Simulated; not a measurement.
# Screening in MgO (4H polytype) (P6_3mc)

Wanted: ε∞ of MgO (4H polytype) (P6_3mc) from perturbation theory, a sum over states and the RPA step of G0W0, with cost.

Method: linear response on LDA, plane waves, PAW.

The structure was built from a prototype and need not be the compound's stable phase.

## Step 1: Starting point

It takes space group P6_3mc (No. 186, hexagonal). Conventional cell: a = 3.216 Å, b = 3.216 Å, c = 10.283 Å, α = 90.00°, β = 90.00°, γ = 120.00°. Nearest to Mg lie 4 O at 1.95 to 1.97 Å. Nearest to Mg lie 4 O at 1.95 to 1.96 Å. O has 4 Mg at 1.96 to 1.97 Å nearest. Nearest to O lie 4 Mg at 1.95 Å. Farther neighbours and most contacts between anions are not listed.

Coordinates:

```cif
data_structure
_symmetry_space_group_name_H-M 'P6_3mc'
_symmetry_Int_Tables_number 186
_cell_length_a 3.2156
_cell_length_b 3.2156
_cell_length_c 10.2833
_cell_angle_alpha 90.000
_cell_angle_beta 90.000
_cell_angle_gamma 120.000
_cell_volume 92.09
loop_
_atom_site_label
_atom_site_type_symbol
_atom_site_symmetry_multiplicity
_atom_site_Wyckoff_symbol
_atom_site_fract_x
_atom_site_fract_y
_atom_site_fract_z
_atom_site_occupancy
Mg1 Mg 2 a 0.00000 0.00000 0.99778 1
Mg2 Mg 2 b 0.33333 0.66667 0.24911 1
O1 O 2 a 0.00000 0.00000 0.18923 1
O2 O 2 b 0.33333 0.66667 0.43888 1
```

The structure was relaxed with LDA. This is not the form that MgO usually takes at ambient conditions. The runs that relaxed it are not among those shown.

## Step 2: Response to a homogeneous field

ε∞ sets how strongly the crystal screens. Perturbation theory gives it with local fields and without a sum over empty bands.

This step: dielectric response by perturbation theory, LDA, plane waves, PAW; PAW set soft_1.

Input file input.yaml:

```yaml
crystal:
  lattice:
    - [3.2156474705, 0.0, 0.0]
    - [-1.6078237353, 2.7848323991, 0.0]
    - [0.0, 0.0, 10.2832698745]
  atoms:
    - { symbol: Mg, position: [0.0, 0.0, -0.0022218417] }
    - { symbol: Mg, position: [0.3333333333, 0.6666666667, 0.2491126581] }
    - { symbol: Mg, position: [0.0, 0.0, 0.4977781583] }
    - { symbol: Mg, position: [0.6666666667, 0.3333333333, 0.7491126581] }
    - { symbol: O, position: [0.0, 0.0, 0.1892272191] }
    - { symbol: O, position: [0.3333333333, 0.6666666667, 0.4388819645] }
    - { symbol: O, position: [0.0, 0.0, 0.6892272191] }
    - { symbol: O, position: [0.6666666667, 0.3333333333, 0.9388819645] }
kpoints:
  mp_grid: { grid: [9, 9, 2] }
hamiltonian:
  xc: lda
  pseudopotentials: { kind: paw, paw: { folder: soft_1 }, xc_functional: pbe }
scf:
  occupations: { method: fixed }
dielectric: {}
```

On the command line:

```sh
$ dft run input.yaml --threads 4 --pin off --max-ram 17510MiB --backend cpu --events-out ev --progress --plain --runs-dir out
```

Numbers of over 12 decimals in the logs are rounded to 6 here.

The log of the run:

```text
Engine: dft, aarch64-unknown-linux-gnu
Pseudopotentials: kind: paw
Pseudopotential: Mg, paw, valence charge 10, recommended cutoff 420 eV (normal), soft_1/Mg.paw
Pseudopotential: O, paw, valence charge 6, recommended cutoff 420 eV (normal), soft_1/O.paw
Functional definition: SPW92
  exchange = slater_x
  correlation = pw_c
Crystal: 8 atoms, lattice volume = 92.087 Å³
Basis set: ecut = 420 eV, 1823 PW (Γ), exchange–correlation on 48×48×144 points (8 copies of the dense FFT grid, shifted against one another)
Bands: 40, of which v1, the nominal top of the filled ones, is band 32 counted from 1 (31 counted from 0)
Symmetry: 12 space group operations
k-points: 50 of 162 (irreducible under 2 space group operations, time reversal used)
Non-local potential: Mg, projectors of the file, l = 0: 3, l = 1: 2, l = 2: 1
Non-local potential: O, projectors of the file, l = 0: 2, l = 1: 2, l = 2: 1
PAW form: soft (Blöchl's): semilocal exchange-correlation on the pseudo side does not see the compensation charge
PAW frozen core: Mg, regenerated for the run's functional, and the local potential with it (the file was generated under x = pbe(κ = 0.804, μ = 0.219515), c = pbe(β = 0.066725))
PAW frozen core: O, regenerated for the run's functional, and the local potential with it (the file was generated under x = pbe(κ = 0.804, μ = 0.219515), c = pbe(β = 0.066725))
PAW one-centre angular grid: Mg, 110 points (default); XC on 64 Gauss nodes
PAW one-centre angular grid: O, 110 points (default); XC on 64 Gauss nodes
Initial density: superposition of atomic densities (chi_scale 0.1, normalization cell, long waves kept (reshape's long-wave potential 0.00 eV rms))
Initial wavefunctions: pseudopotential atomic-orbital guess
Functional: x = slater, c = lda
SCF iter   1: F=—  HF=-9839.929899 eV  |F-HF|=—  |Δ(HF+E_count)|=         —  Δρ=6.64e-2  dr2=3.40e0  ethr=3.10e-3  ⟨swp⟩=4.5  Hψ=7481  notcnv=0  defer=282
preconditioner: auto → Resta (q_TF=auto, 2.568 Å⁻¹)  ε∞=3.3  [insulator: Δε(μ)=4.017 eV  Ē_g=14.446 eV  n_scr=38 (ndim 8)  ℏωp=21.9 eV  f_vac=0.000  ε∞_Penn≈3.3]
SCF iter   2: F=—  HF=-9839.188550 eV  |F-HF|=—  |Δ(HF+E_count)|=   7.41e-1  Δρ=3.56e-2  dr2=1.04e0  ethr=3.10e-3  ⟨swp⟩=2.5  Hψ=3578  notcnv=0  defer=249
SCF iter   3: F=—  HF=-9838.991695 eV  |F-HF|=—  |Δ(HF+E_count)|=   1.97e-1  Δρ=9.15e-3  dr2=9.05e-2  ethr=1.63e-3  ⟨swp⟩=3.0  Hψ=3350  notcnv=0  defer=279
SCF iter   4: F=—  HF=-9838.976795 eV  |F-HF|=—  |Δ(HF+E_count)|=   1.49e-2  Δρ=4.75e-3  dr2=1.47e-2  ethr=1.41e-4  ⟨swp⟩=2.0  Hψ=2684  notcnv=0  defer=299
SCF iter   5: F=—  HF=-9838.974057 eV  |F-HF|=—  |Δ(HF+E_count)|=   2.74e-3  Δρ=9.89e-4  dr2=5.60e-4  ethr=2.29e-5  ⟨swp⟩=2.0  Hψ=2634  notcnv=0  defer=300
SCF iter   6: F=—  HF=-9838.974472 eV  |F-HF|=—  |Δ(HF+E_count)|=   4.15e-4  Δρ=4.07e-4  dr2=1.13e-4  ethr=8.75e-7  ⟨swp⟩=2.0  Hψ=2576  notcnv=0  defer=300
SCF iter   7: F=—  HF=-9838.974446 eV  |F-HF|=—  |Δ(HF+E_count)|=   2.55e-5  Δρ=7.22e-5  dr2=2.63e-6  ethr=1.76e-7  ⟨swp⟩=2.0  Hψ=2562  notcnv=0  defer=191
SCF iter   8: F=—  HF=-9838.974451 eV  |F-HF|=—  |Δ(HF+E_count)|=   4.24e-6  Δρ=1.15e-5  dr2=1.27e-7  ethr=4.11e-9  ⟨swp⟩=2.1  Hψ=2463  notcnv=0  defer=189
SCF iter   9: F=—  HF=-9838.974451 eV  |F-HF|=—  |Δ(HF+E_count)|=   4.57e-8  Δρ=2.55e-6  dr2=5.17e-9  ethr=1.99e-10  ⟨swp⟩=2.0  Hψ=2527  notcnv=0  defer=189
SCF iter  10: F=—  HF=-9838.974451 eV  |F-HF|=—  |Δ(HF+E_count)|=  7.62e-10  Δρ=4.85e-7  dr2=1.31e-10  ethr=8.07e-12  ⟨swp⟩=2.8  Hψ=3368  notcnv=0  defer=189
SCF iter  11: F=-9838.974451 eV  HF=-9838.974451 eV  |F-HF|=0.00e0  |Δ(HF+E_count)|=  7.28e-11  Δρ=1.46e-7  dr2=1.35e-11  ethr=1.00e-12  ⟨swp⟩=8.5  Hψ=7151  notcnv=0
SCF 1 converged in 11 iterations: F = -9838.974451 eV  dr2 = 1.35e-11
  greatest PAW one-centre occupation: 1.000 electrons in one spin orbital (limit 2), on the Mg atom at site 3 (counted from 0), in its partial waves of l = 1
NSCF: frozen V_eff on 4 k-points
DFPT response loops at Γ: preconditioner auto → Resta (q_TF=auto, 2.568 Å⁻¹)  ε∞=4.0 (no band partly filled); β = 1.00, the filter's whole step (`scf.mixing.beta` (0.50) is not read by the response loops at its default; to damp them type it under 1.00, their step now; it binds the ground state too); Broyden in place of MSR1
── the response to a field inside a basis, on 10×10×2 k-points: an SCF that follows is theirs, and a resumed run solves both again ──
Bands: 33, of which v1, the nominal top of the filled ones, is band 32 counted from 1 (31 counted from 0)
k-points: 30 of 200 (irreducible under 4 space group operations, time reversal used)
Initial density: handed on by an earlier stage of this run
Initial wavefunctions: pseudopotential atomic-orbital guess (no wavefunctions were taken with the density)
Eigensolver: Dense (30 Hₖ)
SCF iter   1: F=—  HF=-9838.917696 eV  |F-HF|=—  |Δ(HF+E_count)|=         —  Δρ=4.40e-4  dr2=4.81e-5  ethr=1.00e-1
preconditioner: auto → Resta (q_TF=auto, 2.568 Å⁻¹)  ε∞=4.7  [insulator: Δε(μ)=4.147 eV  Ē_g=11.327 eV  n_scr=38 (ndim 8)  ℏωp=21.9 eV  f_vac=0.016  ε∞_Penn≈4.7]
SCF iter   2: F=—  HF=-9838.917688 eV  |F-HF|=—  |Δ(HF+E_count)|=   7.92e-6  Δρ=1.78e-4  dr2=1.30e-5  ethr=7.51e-8
SCF iter   3: F=—  HF=-9838.917687 eV  |F-HF|=—  |Δ(HF+E_count)|=   1.21e-6  Δρ=8.40e-5  dr2=2.33e-6  ethr=2.03e-8
SCF iter   4: F=-9838.917687 eV  HF=-9838.917687 eV  |F-HF|=5.74e-9  |Δ(HF+E_count)|=   3.08e-7  Δρ=5.50e-6  dr2=1.46e-8  ethr=3.64e-9
SCF 1 converged in 4 iterations: F = -9838.917687 eV  dr2 = 1.46e-8
DFPT response loops at Γ: preconditioner auto → Resta (q_TF=auto, 2.568 Å⁻¹)  ε∞=3.8 (no band partly filled); β = 1.00, the filter's whole step (`scf.mixing.beta` (0.50) is not read by the response loops at its default; to damp them type it under 1.00, their step now; it binds the ground state too); Broyden in place of MSR1
SCF converged after 11 iterations
Free energy (F): -9838.974451 eV
Harris-Foulkes:  -9838.974451 eV  (|F-HF|=0.00e0)
Internal energy: -9838.974451 eV  (E = F + TS)
E sigma→0 (E₀):  -9838.974451 eV
Fermi energy:    4.611176 eV
--- Per-component energies (eV) ---
  E_band       = -1335.792339
  E_kinetic    = 966.320902
  E_local      = -7756.031585  (includes V_loc(G=0)·N_el)
  E_nonlocal   = 998.858312
  E_hartree    = 2655.253534
  E_xc         = -394.037777
  E_vxc        = -508.300703  (∫ρ·V_xc dr)
  E_paw        = -1723.423847  (= ΣΔE_a)
  E_vpaw       = -347.148328  (= ΣTr[D̂ρ^β])
  E_aug_tail   = 0.002105  (compensation charges beyond the density's cutoff)
  E_ewald      = -4586.905697
  E_core_change = 0.989603  (= ΣΔE_core)
  E_smearing   = -0.000000  (= −TS)
  E_closure    = -0.000000  (closes the sum)
  Σ components = -9838.974451   (vs F -9838.974451, Δ=0.00e0)
--- Band table (eV; the first three rows and the last of 50) ---
  k-point 0: bands = [... 28 lower, 4.3723, 4.4795, 4.4795, 4.6112, 8.3017, 10.6518, 10.7591, 13.3452, ... 4 higher]
  k-point 1: bands = [... 28 lower, 4.4451, 4.4451, 4.4451, 4.4451, 9.1441, 9.1441, 12.2687, 12.2687, ... 4 higher]
  k-point 2: bands = [... 28 lower, 4.3077, 4.3241, 4.4784, 4.5845, 8.9024, 10.9179, 11.0445, 13.6351, ... 4 higher]
  k-point 49: bands = [... 28 lower, 3.7754, 3.7754, 4.3313, 4.3313, 12.0668, 12.0668, 12.5856, 12.5856, ... 4 higher]
--- Dielectric response (ions clamped): 3 representative field directions + reference, inside a basis on a mesh of 200 k-points (Σ response iterations 15) ---
  ε∞ (high-frequency dielectric tensor):
        3.023959    -0.000000     0.000000
       -0.000000     3.023959     0.000000
        0.000000     0.000000     3.064224
  Born effective charges Z* (e; rows j = field, columns β = displacement):
    site 0:
         1.79221   -0.00000    0.00000
        -0.00000    1.79221    0.00000
         0.00000    0.00000    1.88594
    site 1:
         1.81526   -0.00000    0.00000
        -0.00000    1.81526    0.00000
         0.00000    0.00000    1.79496
    site 2:
         1.79221   -0.00000   -0.00000
        -0.00000    1.79221   -0.00000
        -0.00000   -0.00000    1.88594
    site 3:
         1.81526   -0.00000   -0.00000
        -0.00000    1.81526   -0.00000
        -0.00000   -0.00000    1.79496
    site 4:
        -1.79353    0.00000   -0.00000
         0.00000   -1.79353   -0.00000
        -0.00000   -0.00000   -1.85823
    site 5:
        -1.81394    0.00000   -0.00000
         0.00000   -1.81394   -0.00000
        -0.00000   -0.00000   -1.82268
    site 6:
        -1.79353    0.00000    0.00000
         0.00000   -1.79353    0.00000
         0.00000    0.00000   -1.85823
    site 7:
        -1.81394    0.00000    0.00000
         0.00000   -1.81394    0.00000
         0.00000    0.00000   -1.82268
  Z* charge neutrality: 9.433e-3 e pre-enforcement
  solved inside a basis spanned on kpoints, on 10×10×2 k-points, its susceptibility summed on 12×12×4: ε∞ is read to err by 9.3e-3, Z* by 1.3e-2 e (field_mesh: kpoints solves on kpoints); Z* is corrected for what the basis lacks
```

Elapsed: 42 s, on 4 threads of Arm Neoverse V1, shared host; peak memory 0.98 GiB; 2.7 min of CPU time.

The column dr2 measures how far the density is from self-consistency, as an energy; F and HF (Harris–Foulkes) agree once it is small.

This step gave:

```
stated error of ε∞ : 0.0093
```

One over ε∞ averages 0.33, somewhat over the quarter of exact exchange in PBE0.

High-frequency dielectric tensor:

```
3.02 0.00 0.00
0.00 3.02 0.00
0.00 0.00 3.06
```

Born effective charge (e), principal values of the symmetric part by kind of site:

| atom | atoms with these values | low | middle | high | mean |
| --- | --- | --- | --- | --- | --- |
| Mg1 | 2 | 1.79 | 1.79 | 1.89 | 1.82 |
| Mg2 | 2 | 1.79 | 1.82 | 1.82 | 1.81 |
| O5 | 2 | -1.86 | -1.79 | -1.79 | -1.82 |
| O6 | 2 | -1.82 | -1.81 | -1.81 | -1.82 |

In full for Mg1:

```
1.79 0.00 0.00
0.00 1.79 0.00
0.00 0.00 1.89
```

## Step 3: Independent-particle spectrum

The independent-particle spectrum shows where the oscillator strength lies, before excitons and local fields.

This step: independent-particle optics on LDA, plane waves, PAW; PAW set soft_1.

Changes to input.yaml since step 2:

```diff
@@ -15,3 +15,3 @@
 kpoints:
-  mp_grid: { grid: [9, 9, 2] }
+  mp_grid: { grid: [12, 12, 2] }
 hamiltonian:
@@ -21,2 +21,4 @@
   occupations: { method: fixed }
-dielectric: {}
+  n_extra_bands: 63
+output:
+  optics: { e_range: [0, 25], de: 0.1, sigma: 0.2 }
```

The log of the run:

```text
[...]
Crystal: 8 atoms, lattice volume = 92.087 Å³
Basis set: ecut = 420 eV, 1823 PW (Γ)
Bands: 95, of which v1, the nominal top of the filled ones, is band 32 counted from 1 (31 counted from 0)
Symmetry: 12 space group operations
[...]
k-points: 38 of 288
[...]
SCF iter   1: F=—  HF=-9839.929364 eV  |F-HF|=—  |Δ(HF+E_count)|=         —  Δρ=6.65e-2  dr2=3.40e0  ethr=3.10e-3  ⟨swp⟩=4.9  Hψ=12637  notcnv=0  defer=2303
[...]
SCF iter  10: F=-9838.974277 eV  HF=-9838.974277 eV  |F-HF|=1.09e-11  |Δ(HF+E_count)|=  1.91e-10  Δρ=1.14e-7  dr2=8.46e-12  ethr=1.00e-12  ⟨swp⟩=12.1  Hψ=26707  notcnv=0
SCF 1 converged in 10 iterations: F = -9838.974277 eV  dr2 = 8.46e-12
[...]
Optics k sum: 0 of 38 k-points
Optics k sum: 2 of 38 k-points
[...]
Optics k sum: 38 of 38 k-points
SCF converged after 10 iterations
Free energy (F): -9838.974277 eV
[...]
Internal energy: -9838.974277 eV  (E = F + TS)
E sigma→0 (E₀):  -9838.974277 eV
Fermi energy:    4.611147 eV
[...]
--- Band table (eV; the first three rows and the last of 38) ---
  k-point 0: bands = [... 28 lower, 4.3723, 4.4795, 4.4795, 4.6111, 8.3016, 10.6518, 10.7591, 13.3452, ... 59 higher]
  k-point 1: bands = [... 28 lower, 4.4451, 4.4451, 4.4451, 4.4451, 9.1441, 9.1441, 12.2687, 12.2687, ... 59 higher]
  k-point 2: bands = [... 28 lower, 4.3267, 4.3442, 4.4807, 4.5963, 8.6597, 10.8091, 10.9268, 13.5291, ... 59 higher]
  k-point 37: bands = [... 28 lower, 4.0129, 4.0129, 4.0661, 4.0661, 12.5469, 12.5469, 13.1680, 13.1680, ... 59 higher]
```

It took 93 s on 4 threads; peak memory 1.4 GiB.

Numbers from this step:

- ε∞ without local fields (xx, yy, zz): 3.150, 3.150, 3.182
- electrons in the f-sum (xx, yy, zz): 30.49, 30.49, 30.36
- bands in the explicit sum (the static value is completed to all bands): 95

The sum gives ε∞ = 3.15 and 3.18 without local fields.

The ε₂ has structure finer than the step of the table below, so its rows give means over 0.5 eV, whole bins alone (the curve runs from 0 to 25 eV). Peaks (eV: height): xx=yy 8.00: 4.13, 11.70: 2.89, 14.80: 3.52; zz 7.50: 3.93, 10.70: 3.38, 11.90: 2.34, 14.70: 3.42.

Independent particles, no local fields, Gaussian width 0.2 eV. Table of ε₂ by photon energy; means over each step:

| photon energy (eV) | xx=yy | zz |
| --- | --- | --- |
| 3.0 | 0 | 4.3e-5 |
| 3.5 | 0.0229 | 0.0744 |
| 4.0 | 0.467 | 0.623 |
| 4.5 | 0.922 | 0.982 |
| 5.0 | 1.14 | 1.16 |
| 5.5 | 1.29 | 1.29 |
| 6.0 | 1.43 | 1.42 |
| 6.5 | 1.59 | 1.59 |
| 7.0 | 1.99 | 2.19 |
| 7.5 | 3.16 | 3.66 |
| 8.0 | 3.95 | 3.46 |
| 8.5 | 3.37 | 3.05 |
| 9.0 | 2.73 | 2.72 |
| 9.5 | 2.34 | 2.32 |
| 10.0 | 1.82 | 2.23 |
| 10.5 | 2.02 | 2.82 |
| 11.0 | 2.44 | 2.49 |
| 11.5 | 2.66 | 1.99 |
| 12.0 | 2.59 | 2.27 |
| 12.5 | 1.86 | 1.60 |
| 13.0 | 1.15 | 1.26 |
| 13.5 | 1.35 | 1.82 |
| 14.0 | 2.76 | 2.74 |
| 14.5 | 3.22 | 3.13 |
| 15.0 | 3.34 | 3.27 |
| 15.5 | 2.48 | 2.80 |
| 16.0 | 1.70 | 1.47 |
| 16.5 | 1.40 | 1.25 |
| 17.0 | 1.15 | 0.959 |
| 17.5 | 0.820 | 0.641 |
| 18.0 | 0.774 | 0.843 |
| 18.5 | 0.695 | 0.678 |
| 19.0 | 0.567 | 0.623 |
| 19.5 | 0.506 | 0.578 |
| 20.0 | 0.480 | 0.528 |
| 20.5 | 0.423 | 0.505 |
| 21.0 | 0.396 | 0.420 |
| 21.5 | 0.403 | 0.413 |
| 22.0 | 0.410 | 0.402 |
| 22.5 | 0.387 | 0.392 |
| 23.0 | 0.360 | 0.348 |
| 23.5 | 0.348 | 0.362 |
| 24.0 | 0.327 | 0.358 |
| 24.5 | 0.295 | 0.305 |

The loss function has structure finer than the step of the table below, so its rows give means over 1 eV, whole bins alone (the curve runs from 0 to 25 eV). Peaks (eV: height): xx=yy 12.9: 0.610, 19.3: 1.78; zz 12.6: 0.561, 17.4: 1.74, 18.7: 1.63.

Independent particles, no local fields, Gaussian width 0.2 eV. Table of loss function by photon energy; means over each step:

| photon energy (eV) | xx=yy | zz |
| --- | --- | --- |
| 3 | 1.4e-5 | 1.3e-4 |
| 4 | 0.0262 | 0.0333 |
| 5 | 0.0685 | 0.0708 |
| 6 | 0.0856 | 0.0842 |
| 7 | 0.0936 | 0.0938 |
| 8 | 0.171 | 0.191 |
| 9 | 0.286 | 0.269 |
| 10 | 0.313 | 0.267 |
| 11 | 0.263 | 0.346 |
| 12 | 0.365 | 0.394 |
| 13 | 0.449 | 0.374 |
| 14 | 0.227 | 0.256 |
| 15 | 0.304 | 0.297 |
| 16 | 0.525 | 0.521 |
| 17 | 0.820 | 1.00 |
| 18 | 1.29 | 1.27 |
| 19 | 1.68 | 1.51 |
| 20 | 1.60 | 1.46 |
| 21 | 1.23 | 1.34 |
| 22 | 0.990 | 1.04 |
| 23 | 0.850 | 0.862 |
| 24 | 0.700 | 0.760 |

## Step 4: RPA screening from the G0W0 run

Now the one-shot GW correction: screening in the RPA, then the self-energy of the levels asked for. This step takes PAW set soft_1 files.

This step: G0W0 on LDA, plane waves, PAW; PAW set soft_1.

Changes to input.yaml since step 3:

```diff
@@ -15,3 +15,3 @@
 kpoints:
-  mp_grid: { grid: [12, 12, 2] }
+  mp_grid: { grid: [6, 6, 2] }
 hamiltonian:
@@ -21,4 +21,7 @@
   occupations: { method: fixed }
-  n_extra_bands: 63
-output:
-  optics: { e_range: [0, 25], de: 0.1, sigma: 0.2 }
+gw:
+  n_empty_bands: 274
+  ecut_chi: 120.0
+  qp_bands: [v2, c2]
+  qp_kpoints: band_edges
+  screening: { model: contour_deformation }
```

The log of the run:

```text
[...]
Crystal: 8 atoms, lattice volume = 92.087 Å³
Basis set: ecut = 420 eV, 1823 PW (Γ)
Bands: 40, of which v1, the nominal top of the filled ones, is band 32 counted from 1 (31 counted from 0)
Symmetry: 12 space group operations
[...]
k-points: 14 of 72
[...]
1    34      9.1441    -9.1078    -3.1915   -13.4663  0.8304    10.3225    10.3111  root
[...]
12    31      3.9959   -25.3362     4.4897   -19.6133  0.7610     2.7380     2.7627  root
    12    32      4.3148   -25.8502     4.4561   -20.2209  0.7624     3.1208     3.1418  root
    12    33     12.5573    -5.7027    -4.0079   -11.0024  0.8194    13.8707    13.8491  root
    12    34     12.5573    -5.7027    -4.0079   -11.0024  0.8194    13.8707    13.8491  root
[key lines of the parts left out:]
SCF converged after 9 iterations
Free energy (F): -9838.973807 eV
Fermi energy:    4.611325 eV
```

The job ended after 3.3 min (4 threads; peak memory 1.4 GiB; 12 min of CPU time).

Numbers from this step:

```
bands summed                                 : 306
RPA ε∞ on this mesh (eigenvalues)            : 2.927, 2.927, 2.962
plane waves in the screening matrix          : 265
G0W0 gap on the mesh                         : 5.888 eV
k of the valence top                         : 0, 0, 0
k of the conduction bottom                   : 0, 0, 0
starting gap on the mesh                     : 3.690 eV
least direct G0W0 gap on the computed points : 5.888 eV
```

The gap on the mesh goes from 3.69 eV to 5.89 eV, a correction of +2.20 eV. Between the two edge states, bare exchange in place of the xc potential would open the gap by 9.87 eV, and correlation takes back 7.68 eV.

Mean over the mesh in bins of 0.25 1/Å. Table of static inverse dielectric function, diagonal by length of q+G:

| length of q+G (Å⁻¹) | static inverse dielectric function, diagonal |
| --- | --- |
| 0.31 | 0.356 |
| 0.46 | 0.377 |
| 0.74 | 0.422 |
| 1.01 | 0.472 |
| 1.26 | 0.526 |
| 1.50 | 0.577 |
| 1.74 | 0.626 |
| 2.01 | 0.680 |
| 2.28 | 0.729 |
| 2.51 | 0.767 |
| 2.74 | 0.800 |
| 3.00 | 0.830 |
| 3.25 | 0.854 |
| 3.50 | 0.873 |
| 3.75 | 0.890 |
| 4.00 | 0.905 |
| 4.26 | 0.919 |
| 4.51 | 0.931 |
| 4.75 | 0.941 |
| 5.00 | 0.951 |
| 5.25 | 0.959 |
| 5.49 | 0.966 |

## Step 5: The values together

Times are wall times on 4 threads of Arm Neoverse V1, shared host, good to a factor of about two.

| method | mesh | ε∞, low | middle | high | mean | time |
| --- | --- | --- | --- | --- | --- | --- |
| perturbation theory (local fields and xc kernel) | 9×9×2 (response on 200 points) | 3.02 | 3.02 | 3.06 | 3.04 | 42 s |
| sum over states (no local fields) | 12×12×2 | 3.15 | 3.15 | 3.18 | 3.16 | 93 s |
| RPA with local fields, on the GW mesh | 6×6×2 | 2.93 | 2.93 | 2.96 | 2.94 | 3.3 min |

## Step 6: Summary of results

| Quantity | Value |
| --- | --- |
| perturbation theory (local fields and xc kernel) | 3.02, 3.02, 3.06 |
| sum over states (no local fields) | 3.15, 3.15, 3.18 |
| RPA with local fields, on the GW mesh | 2.93, 2.93, 2.96 |

Mean Born effective charge: Mg1 1.82, Mg2 1.81, O5 -1.82, O6 -1.82 e. The most distinct maxima of the ε₂ (xx=yy) lie at 8.0, 11.7 and 14.8 eV, the highest at 8 eV. The most distinct maxima of the loss function (xx=yy) lie at 12.9 and 19.3 eV, the highest at 19.3 eV. The sum without local fields gives 3.16 in the mean against 3.04 by perturbation theory; local fields lower ε∞ and the xc kernel gives part of it back, though the sum also carries the error of its own mesh. The RPA values on the 6×6×2 mesh average 0.97 times those of perturbation theory (means 2.94 and 3.04). Without the xc kernel RPA should lie a little lower, as the mean does. LDA usually puts the gap too low, which tends to raise ε∞. Ions are clamped, so the lattice part of the static constant is not in these numbers.

[Paths, hosts, dates, memory and timing lines, banners, echoed tables and standing remarks are left out of the program output.]

[Logs are printed without paths, hosts, clocks, repeated set-up lines and the standing remarks that a program may print on its own settings, such as how far it seeks lower states.]

[Runs of the session that timed out or met a known fault of the program may be left out.]

[Cells called generated may have been cut or substituted from an entry of the Crystallography Open Database or the Materials Project.]

[Hosts, paths, dates, database ids (printed as entryN), source tags and the programs' standing remarks are cut or masked in the printed files.]
